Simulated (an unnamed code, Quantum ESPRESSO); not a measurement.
# Mode couplings of CdPd in the L10 ordering in a second program

Wanted: phonons, linewidths and couplings of CdPd in the L10 ordering from a second program. The first relaxation steps of the session are not shown, so no cell shown is the starting entry, unless a step says so.

Method: DFT PBEsol, scalar-relativistic, plane waves, PAW, in the first sound run; inputs show where later runs differ, in the unnamed code and Quantum ESPRESSO 7.5.

The structure was built from a prototype and need not be the compound's stable phase.

### 1. The cell after earlier relaxation steps

The structure is tetragonal, space group P4/mmm (No. 123). Conventional cell: a = 3.002 Å, b = 3.002 Å, c = 3.655 Å, α = 90.00°, β = 90.00°, γ = 90.00°. Nearest to Cd lie 8 Pd at 2.80 Å and 4 Cd at 3.00 Å. Nearest to Pd lie 8 Cd at 2.80 Å and 4 Pd at 3.00 Å. Farther neighbours are not listed.

### 2. Relaxing tightly for phonons

Phonons are second derivatives about the minimum, so the remaining forces must be small: the thresholds are tightened. Earlier relaxation steps are not shown.

File input.yaml:

```yaml
crystal:
  lattice:
    - [3.0020343304, 0.0, 0.0]
    - [0.0, 3.0020343304, 0.0]
    - [0.0, 0.0, 3.6552288285]
  atoms:
    - { symbol: Cd, position: [0.0, 0.0, 0.0] }
    - { symbol: Pd, position: [0.5, 0.5, 0.5] }
kpoints:
  mp_grid: { grid: [10, 10, 8] }
hamiltonian:
  xc: pbesol
scf:
  occupations: { method: methfessel_paxton, width: 0.2 }
output:
  forces: true
  stress: true
  eigenvalues: true
relax:
  adjacent_minimum: "off"
  f_tol: 0.001
  max_steps: 60
  cell: { stress_tol: 0.01 }
```

Run with:

```
$ dft run input.yaml --threads 4 --pin off --max-ram 8192MiB --backend cpu --events-out ev --progress --plain --runs-dir out
```

Numbers of over 12 decimals in the logs are rounded to 6 here.

Log:

```text
[the first part of the log is left out]
  E_xc         = -344.567605
  E_vxc        = -434.136076  (∫ρ·V_xc dr)
  E_paw        = -7698.074334  (= ΣΔE_a)
  E_vpaw       = -868.099556  (= ΣTr[D̂ρ^β])
  E_aug_tail   = 0.000227  (compensation charges beyond the density's cutoff)
  E_ewald      = -5909.103206
  E_core_change = 0.644484  (= ΣΔE_core)
  E_smearing   = 0.002131  (= −TS)
  E_closure    = 0.000000  (closes the sum)
  Σ components = -15091.577500   (vs F -15091.577500, Δ=0.00e0)
--- Forces (eV/Å), atoms counted from 1 ---
  atom   1  Cd    -0.00000000     0.00000000     0.00000000
  atom   2  Pd    -0.00000000     0.00000000     0.00000000
  max |Σ_I F_I| component: 7.10e-30 eV/Å
--- Stress (GPa, compression-positive) ---
       -0.000880       0.000000      -0.000000
        0.000000      -0.000880      -0.000000
       -0.000000      -0.000000      -0.001303
  P = ⅓ Tr σ = -0.0010 GPa (-0.010 kbar)
--- Band table (eV; the first three rows and the last of 105) ---
  k-point 0: bands = ["-83.8839", "-65.6877", "-44.9670", "-44.9670", "-44.9405", "-31.4887", "-31.3998", "-31.3998", "9.0991", "9.2553", "9.8023", "10.2014", "10.2014", "10.4754", "14.9084", "15.3263", "16.7910", "16.7910", "17.0934", "21.3565", "26.8130", "26.8130", "27.5938"]
  k-point 1: bands = ["-83.8839", "-65.6876", "-44.9670", "-44.9670", "-44.9408", "-31.4900", "-31.3998", "-31.3998", "9.1187", "9.3017", "10.0216", "10.2080", "10.2080", "10.4820", "14.8693", "15.2699", "16.6827", "16.6827", "17.0784", "20.2770", "27.2095", "27.2095", "28.9865"]
  k-point 2: bands = ["-83.8839", "-65.6876", "-44.9669", "-44.9669", "-44.9414", "-31.4933", "-31.3998", "-31.3998", "9.1669", "9.4144", "10.2247", "10.2247", "10.4978", "10.6701", "14.7743", "15.0277", "16.4361", "16.4361", "17.0420", "18.4209", "28.3124", "28.3124", "31.7079"]
  k-point 104: bands = ["-83.8802", "-65.6764", "-44.9974", "-44.9974", "-44.9370", "-31.4817", "-31.4777", "-31.4777", "9.3389", "9.6614", "9.6614", "10.5916", "10.9445", "14.0975", "14.3838", "14.3838", "16.8487", "17.7231", "22.4925", "24.1562", "24.1562", "24.1824", "24.1824"]
--- Relaxed structure (4 steps of the walk, 4 accepted, 1 SCFs on fresh bases) ---
  F+E_penalty+E_count = -15091.57749987 eV   max|allowed force component| = 2.761e-30 eV/Å   (the final SCF, on the basis selected at the relaxed cell)
  cell:  # Å, volume = 32.9439 Å³
    - [3.001314, 0, 0]
    - [0, 3.001314, 0]
    - [0, 0, 3.657227]
  atoms:
    - { symbol: Cd, position: [0, 0, 0] }
    - { symbol: Pd, position: [0.5, 0.5, 0.500000] }
```

The job ended after 5.8 s (4 threads of Arm Neoverse V1, shared host; peak memory 0.39 GiB).

Little changed from the start: no atom moved by 0.005 Å and no cell edge by 0.1 %.

Numbers from this step:

```
pressure          : -0.001021 GPa
volume per atom   : 16.47 Å³
metallic on mesh  : yes
gap on the k-mesh : 0 eV
```

The largest force is now zero by symmetry and the largest stress component 0.0013 GPa.

### 3. Second program, ground state

ph.x needs a tightly converged ground state on the same k mesh; the cell is that of the step before.

This step: DFT PBEsol, scalar-relativistic, plane waves, GBRV ultrasoft pseudopotentials (Quantum ESPRESSO 7.5).

File pw.in:

```
&control
   calculation = 'scf'
   prefix = 'x'
   outdir = './tmp'
   pseudo_dir = './pseudo'
   tprnfor = .true.
   tstress = .true.
/
&system
   ibrav = 6
   celldm(1) = 5.67166109
   celldm(3) = 1.21854212
   nat = 2
   ntyp = 2
   ecutwfc = 45.0
   ecutrho = 360.0
   occupations = 'smearing'
   smearing = 'mp'
   degauss = 0.01469973
   nbnd = 24
/
&electrons
   conv_thr = 1.0d-11
   mixing_beta = 0.5
/
ATOMIC_SPECIES
 Cd    112.4140  Cd.upf
 Pd    106.4200  Pd.upf
ATOMIC_POSITIONS crystal
 Cd     0.000000000   0.000000000   0.000000000
 Pd     0.500000000   0.500000000   0.500000000
K_POINTS automatic
 8 8 6 0 0 0
```

Run with:

```
$ OMP_NUM_THREADS=1 mpirun -n 4 pw.x -nk 4 -in pw.in > pw.x.log
```

Log:

```text
Program PWSCF v.7.5

     This program is part of the open-source Quantum ESPRESSO suite
     for quantum simulation of materials; please cite
         "P. Giannozzi et al., J. Phys.:Condens. Matter 21 395502 (2009);
         "P. Giannozzi et al., J. Phys.:Condens. Matter 29 465901 (2017);
         "P. Giannozzi et al., J. Chem. Phys. 152 154105 (2020);
     in publications or presentations arising from this work. More details at

     G-vector sticks info
     --------------------
     sticks:   dense  smooth     PW     G-vecs:    dense   smooth      PW
     Sum         933     465    145                25605     8997    1657

     Using Slab Decomposition

     bravais-lattice index     =            6
     lattice parameter (alat)  =       5.6717  a.u.
     unit-cell volume          =     222.3163 (a.u.)^3
     number of atoms/cell      =            2
     number of atomic types    =            2
     number of electrons       =        28.00
     number of Kohn-Sham states=           24
     kinetic-energy cutoff     =      45.0000  Ry
     charge density cutoff     =     360.0000  Ry
     scf convergence threshold =      1.0E-11
     mixing beta               =       0.5000
     number of iterations used =            8  plain     mixing
     Exchange-correlation= SLA  PW   PSX  PSC
                           (   1   4  10   8   0   0   0)

     celldm(1)=   5.671661  celldm(2)=   0.000000  celldm(3)=   1.218542
     celldm(4)=   0.000000  celldm(5)=   0.000000  celldm(6)=   0.000000

     crystal axes: (cart. coord. in units of alat)
               a(1) = (   1.000000   0.000000   0.000000 )
               a(2) = (   0.000000   1.000000   0.000000 )
               a(3) = (   0.000000   0.000000   1.218542 )

     reciprocal axes: (cart. coord. in units 2 pi/alat)
               b(1) = (  1.000000  0.000000  0.000000 )
               b(2) = (  0.000000  1.000000  0.000000 )
               b(3) = (  0.000000  0.000000  0.820653 )

     PseudoPot. # 1 for Cd read from file:
     ./pseudo/Cd.upf
     Pseudo is Ultrasoft + core correction, Zval = 12.0
     Using radial grid of  889 points,  6 beta functions with:
                l(1) =   0
                l(2) =   0
                l(3) =   1
                l(4) =   1
                l(5) =   2
                l(6) =   2
     Q(r) pseudized with  6 coefficients,  rinner =    1.000   1.000   1.000
                                                       1.000   1.000

     PseudoPot. # 2 for Pd read from file:
     ./pseudo/Pd.upf
     Pseudo is Ultrasoft + core correction, Zval = 16.0
     Using radial grid of  887 points,  6 beta functions with:
                l(1) =   0
                l(2) =   0
                l(3) =   1
                l(4) =   1
                l(5) =   2
                l(6) =   2
     Q(r) pseudized with  8 coefficients,  rinner =    1.130   1.130   1.130
                                                       1.130   1.130

     atomic species   valence    mass     pseudopotential
     Cd               12.00   112.41400     Cd( 1.00)
     Pd               16.00   106.42000     Pd( 1.00)

     16 Sym. Ops., with inversion, found

   Cartesian axes

     site n.     atom                  positions (alat units)
         1        Cd     tau(   1) = (   0.0000000   0.0000000   0.0000000  )
         2        Pd     tau(   2) = (   0.5000000   0.5000000   0.6092711  )

     number of k points=    60  Methfessel-Paxton smearing, width (Ry)=  0.0147
                       cart. coord. in units 2pi/alat
        k(    1) = (   0.0000000   0.0000000   0.0000000), wk =   0.0052083
        k(    2) = (   0.0000000   0.0000000   0.1367755), wk =   0.0104167
        k(    3) = (   0.0000000   0.0000000   0.2735509), wk =   0.0104167
        k(    4) = (   0.0000000   0.0000000  -0.4103264), wk =   0.0052083
        k(    5) = (   0.0000000   0.1250000   0.0000000), wk =   0.0208333
        k(    6) = (   0.0000000   0.1250000   0.1367755), wk =   0.0416667
        k(    7) = (   0.0000000   0.1250000   0.2735509), wk =   0.0416667
        k(    8) = (   0.0000000   0.1250000  -0.4103264), wk =   0.0208333
        k(    9) = (   0.0000000   0.2500000   0.0000000), wk =   0.0208333
        k(   10) = (   0.0000000   0.2500000   0.1367755), wk =   0.0416667
        k(   11) = (   0.0000000   0.2500000   0.2735509), wk =   0.0416667
        k(   12) = (   0.0000000   0.2500000  -0.4103264), wk =   0.0208333
        k(   13) = (   0.0000000   0.3750000   0.0000000), wk =   0.0208333
        k(   14) = (   0.0000000   0.3750000   0.1367755), wk =   0.0416667
        k(   15) = (   0.0000000   0.3750000   0.2735509), wk =   0.0416667
        k(   16) = (   0.0000000   0.3750000  -0.4103264), wk =   0.0208333
[...]
k(   53) = (   0.3750000  -0.5000000   0.0000000), wk =   0.0208333
        k(   54) = (   0.3750000  -0.5000000   0.1367755), wk =   0.0416667
        k(   55) = (   0.3750000  -0.5000000   0.2735509), wk =   0.0416667
        k(   56) = (   0.3750000  -0.5000000  -0.4103264), wk =   0.0208333
        k(   57) = (  -0.5000000  -0.5000000   0.0000000), wk =   0.0052083
        k(   58) = (  -0.5000000  -0.5000000   0.1367755), wk =   0.0104167
        k(   59) = (  -0.5000000  -0.5000000   0.2735509), wk =   0.0104167
        k(   60) = (  -0.5000000  -0.5000000  -0.4103264), wk =   0.0052083

     Dense  grid:    25605 G-vectors     FFT dimensions: (  36,  36,  45)

     Smooth grid:     8997 G-vectors     FFT dimensions: (  25,  25,  30)

     Initial potential from superposition of free atoms

     starting charge      27.0000, renormalised to      28.0000

     negative rho (up, down):  9.763E-02 0.000E+00
     Starting wfcs are   21 randomized atomic wfcs +    3 random wfcs

     Self-consistent Calculation

     iteration #  1     ecut=    45.00 Ry     beta= 0.50
     Davidson diagonalization with overlap
     ethr =  1.00E-02,  avg # of iterations =  4.8

     negative rho (up, down):  9.637E-02 0.000E+00

     total energy              =    -311.79596122 Ry
     estimated scf accuracy    <       3.07356963 Ry

     iteration #  2     ecut=    45.00 Ry     beta= 0.50
     Davidson diagonalization with overlap
     ethr =  1.00E-02,  avg # of iterations =  2.0

     negative rho (up, down):  9.706E-02 0.000E+00

     total energy              =    -312.83973393 Ry
     estimated scf accuracy    <       2.59518592 Ry

     iteration #  3     ecut=    45.00 Ry     beta= 0.50
     Davidson diagonalization with overlap
[...]
negative rho (up, down):  9.811E-02 0.000E+00

     End of self-consistent calculation

          k = 0.0000 0.0000 0.0000 (  1103 PWs)   bands (ev):

   -33.9802 -33.8875 -33.8875   6.6683   6.8188   7.3397   7.7722   7.7722
     8.0453  12.4603  12.8848  14.3452  14.3452  14.6454  18.9076  24.4238
    24.4238  25.2053  31.1702  31.3041  32.2626  34.9877  34.9877  37.2425

          k = 0.0000 0.0000 0.1368 (  1139 PWs)   bands (ev):

   -33.9824 -33.8875 -33.8875   6.7021   6.8991   7.7271   7.7840   7.7840
     8.0568  12.3923  12.7753  14.1601  14.1601  14.6192  17.2058  25.1223
    25.1223  27.4865  30.8433  31.2271  32.4819  34.4775  34.4775  35.0404

          k = 0.0000 0.0000 0.2736 (  1119 PWs)   bands (ev):

   -33.9866 -33.8873 -33.8873   6.7718   7.0607   7.8087   7.8087   8.0799
     8.8579  12.1734  12.2548  13.8199  13.8199  14.5669  14.9654  26.9689
    26.9689  30.4101  30.5674  32.3556  32.4555  32.4555  32.7144  32.8265

          k = 0.0000 0.0000-0.4103 (  1110 PWs)   bands (ev):

   -33.9887 -33.8872 -33.8872   6.8077   7.1435   7.8217   7.8217   8.0915
    10.5417  10.5846  12.1852  13.6619  13.6619  14.2368  14.5406  29.0702
    29.0702  30.1463  30.1463  30.2429  30.7431  31.9421  32.7882  37.1591

          k = 0.0000 0.1250 0.0000 (  1134 PWs)   bands (ev):

   -33.9791 -33.9003 -33.8866   6.7473   6.9647   7.6011   7.7060   7.7984
     7.9868  12.5401  12.9281  13.9507  14.3112  14.4667  19.6702  22.5630
    24.9860  25.3152  31.1085  32.3706  33.4074  33.6283  35.4615  36.2547

          k = 0.0000 0.1250 0.1368 (  1137 PWs)   bands (ev):

   -33.9812 -33.9002 -33.8865   6.7779   7.0393   7.6085   7.7943   7.9965
[...]
k = 0.0000 0.1250 0.2736 (  1124 PWs)   bands (ev):

[...]
k = 0.0000 0.1250-0.4103 (  1108 PWs)   bands (ev):

[...]
k = 0.0000 0.2500 0.0000 (  1130 PWs)   bands (ev):

[...]
k = 0.0000 0.2500 0.1368 (  1126 PWs)   bands (ev):

[...]
k = 0.0000 0.2500 0.2736 (  1127 PWs)   bands (ev):

[...]
k = 0.0000 0.2500-0.4103 (  1112 PWs)   bands (ev):

[...]
k = 0.0000 0.3750 0.0000 (  1134 PWs)   bands (ev):

[...]
k = 0.0000 0.3750 0.1368 (  1128 PWs)   bands (ev):

[...]
k = 0.0000 0.3750 0.2736 (  1130 PWs)   bands (ev):

[...]
k = 0.0000 0.3750-0.4103 (  1136 PWs)   bands (ev):

[...]
k = 0.0000-0.5000 0.0000 (  1120 PWs)   bands (ev):

[...]
k = 0.0000-0.5000 0.1368 (  1124 PWs)   bands (ev):

[...]
k = 0.0000-0.5000 0.2736 (  1130 PWs)   bands (ev):

[...]
k = 0.0000-0.5000-0.4103 (  1148 PWs)   bands (ev):

[...]
k = 0.1250 0.1250 0.0000 (  1133 PWs)   bands (ev):

[...]
k = 0.1250 0.1250 0.1368 (  1135 PWs)   bands (ev):

[...]
k = 0.1250 0.1250 0.2736 (  1130 PWs)   bands (ev):

[...]
k = 0.1250 0.1250-0.4103 (  1126 PWs)   bands (ev):

[...]
k = 0.1250 0.2500 0.0000 (  1128 PWs)   bands (ev):

[...]
k = 0.1250 0.2500-0.4103 (  1128 PWs)   bands (ev):

[...]
k = 0.1250 0.3750-0.4103 (  1134 PWs)   bands (ev):

[...]
k = 0.1250-0.5000 0.0000 (  1130 PWs)   bands (ev):

[...]
k = 0.1250-0.5000 0.1368 (  1130 PWs)   bands (ev):

[...]
k = 0.1250-0.5000 0.2736 (  1134 PWs)   bands (ev):

[...]
k = 0.1250-0.5000-0.4103 (  1124 PWs)   bands (ev):

[...]
k = 0.2500 0.2500 0.1368 (  1137 PWs)   bands (ev):

[...]
k = 0.2500 0.2500 0.2736 (  1127 PWs)   bands (ev):

[...]
k = 0.2500 0.2500-0.4103 (  1136 PWs)   bands (ev):

[...]
k = 0.2500 0.3750 0.0000 (  1148 PWs)   bands (ev):

[...]
k = 0.2500 0.3750 0.1368 (  1145 PWs)   bands (ev):

[...]
k = 0.2500 0.3750 0.2736 (  1132 PWs)   bands (ev):

[...]
k = 0.2500 0.3750-0.4103 (  1142 PWs)   bands (ev):

[...]
k = 0.2500-0.5000 0.0000 (  1140 PWs)   bands (ev):

[...]
k = 0.2500-0.5000 0.1368 (  1142 PWs)   bands (ev):

[...]
k = 0.2500-0.5000 0.2736 (  1138 PWs)   bands (ev):

[...]
k = 0.2500-0.5000-0.4103 (  1140 PWs)   bands (ev):

[...]
k = 0.3750 0.3750 0.0000 (  1136 PWs)   bands (ev):

[...]
k = 0.3750 0.3750 0.1368 (  1133 PWs)   bands (ev):

[...]
k = 0.3750 0.3750 0.2736 (  1146 PWs)   bands (ev):

[...]
k = 0.3750 0.3750-0.4103 (  1146 PWs)   bands (ev):

[...]
k = 0.3750-0.5000 0.0000 (  1148 PWs)   bands (ev):

[...]
k = 0.3750-0.5000 0.1368 (  1134 PWs)   bands (ev):

[...]
k = 0.3750-0.5000 0.2736 (  1146 PWs)   bands (ev):

[...]
k = 0.3750-0.5000-0.4103 (  1152 PWs)   bands (ev):

[...]
k =-0.5000-0.5000 0.0000 (  1128 PWs)   bands (ev):

[...]
k =-0.5000-0.5000 0.1368 (  1144 PWs)   bands (ev):

[...]
11.8699  13.1330  13.1330  14.0011  15.2632  17.2312  17.2312  20.8444
    21.7866  25.5501  26.3571  26.3571  27.0605  35.1871  35.1871  35.5055

          k =-0.5000-0.5000 0.2736 (  1144 PWs)   bands (ev):

   -33.9706 -33.9648 -33.9648   6.8350   7.1958   7.1958   7.9605   8.5163
    11.7326  12.2539  12.2539  14.2510  15.2675  19.3534  19.3534  20.3562
    21.9990  24.2082  24.2082  24.3185  24.6915  37.6970  37.6970  39.2497

          k =-0.5000-0.5000-0.4103 (  1120 PWs)   bands (ev):

   -33.9724 -33.9647 -33.9647   6.9077   7.2323   7.2323   8.1646   8.5171
    11.6422  11.9235  11.9235  14.3947  15.2697  20.0725  21.7334  21.7334
    21.7817  21.7817  22.3647  23.4469  23.9044  39.6601  40.9301  40.9301

     the Fermi energy is    15.9720 ev

!    total energy              =    -313.18869221 Ry
     estimated scf accuracy    <          1.6E-12 Ry
     smearing contrib. (-TS)   =       0.00012611 Ry
     internal energy E=F+TS    =    -313.18881832 Ry

     The total energy is F=E-TS. E is the sum of the following terms:
     one-electron contribution =     -62.65335563 Ry
     hartree contribution      =      57.81130979 Ry
     xc contribution           =     -70.30779020 Ry
     ewald contribution        =    -238.03898229 Ry

     convergence has been achieved in  11 iterations

     negative rho (up, down):  9.811E-02 0.000E+00

     Forces acting on atoms (cartesian axes, Ry/au):

     atom    1 type  1   force =     0.00000000    0.00000000    0.00000000
     atom    2 type  2   force =     0.00000000    0.00000000    0.00000000

     Total force =     0.000000     Total SCF correction =     0.000000

     Computing stress (Cartesian axis) and pressure

     negative rho (up, down):  9.811E-02 0.000E+00
          total   stress  (Ry/bohr**3)                   (kbar)     P=        5.02
   0.00002349   0.00000000   0.00000000            3.45        0.00        0.00
   0.00000000   0.00002349   0.00000000            0.00        3.45        0.00
   0.00000000   0.00000000   0.00005548            0.00        0.00        8.16

     Writing all to output data dir ./tmp/x.save/ :
     XML data file, charge density, pseudopotentials, collected wavefunctions

   JOB DONE.
```

Numbers from this step:

| Item | Value |
| --- | --- |
| pressure | 0.5020 GPa |

With these potentials, mesh and smearing the cell is at 0.50 GPa.

[end of part 1 of 6]

[Logs are printed without paths, hosts, clocks, repeated set-up lines and the standing remarks that a program may print on its own settings, such as how far it seeks lower states.]

[Hosts, paths, dates, database ids (printed as entryN), source tags and the programs' standing remarks are cut or masked in the printed files.]
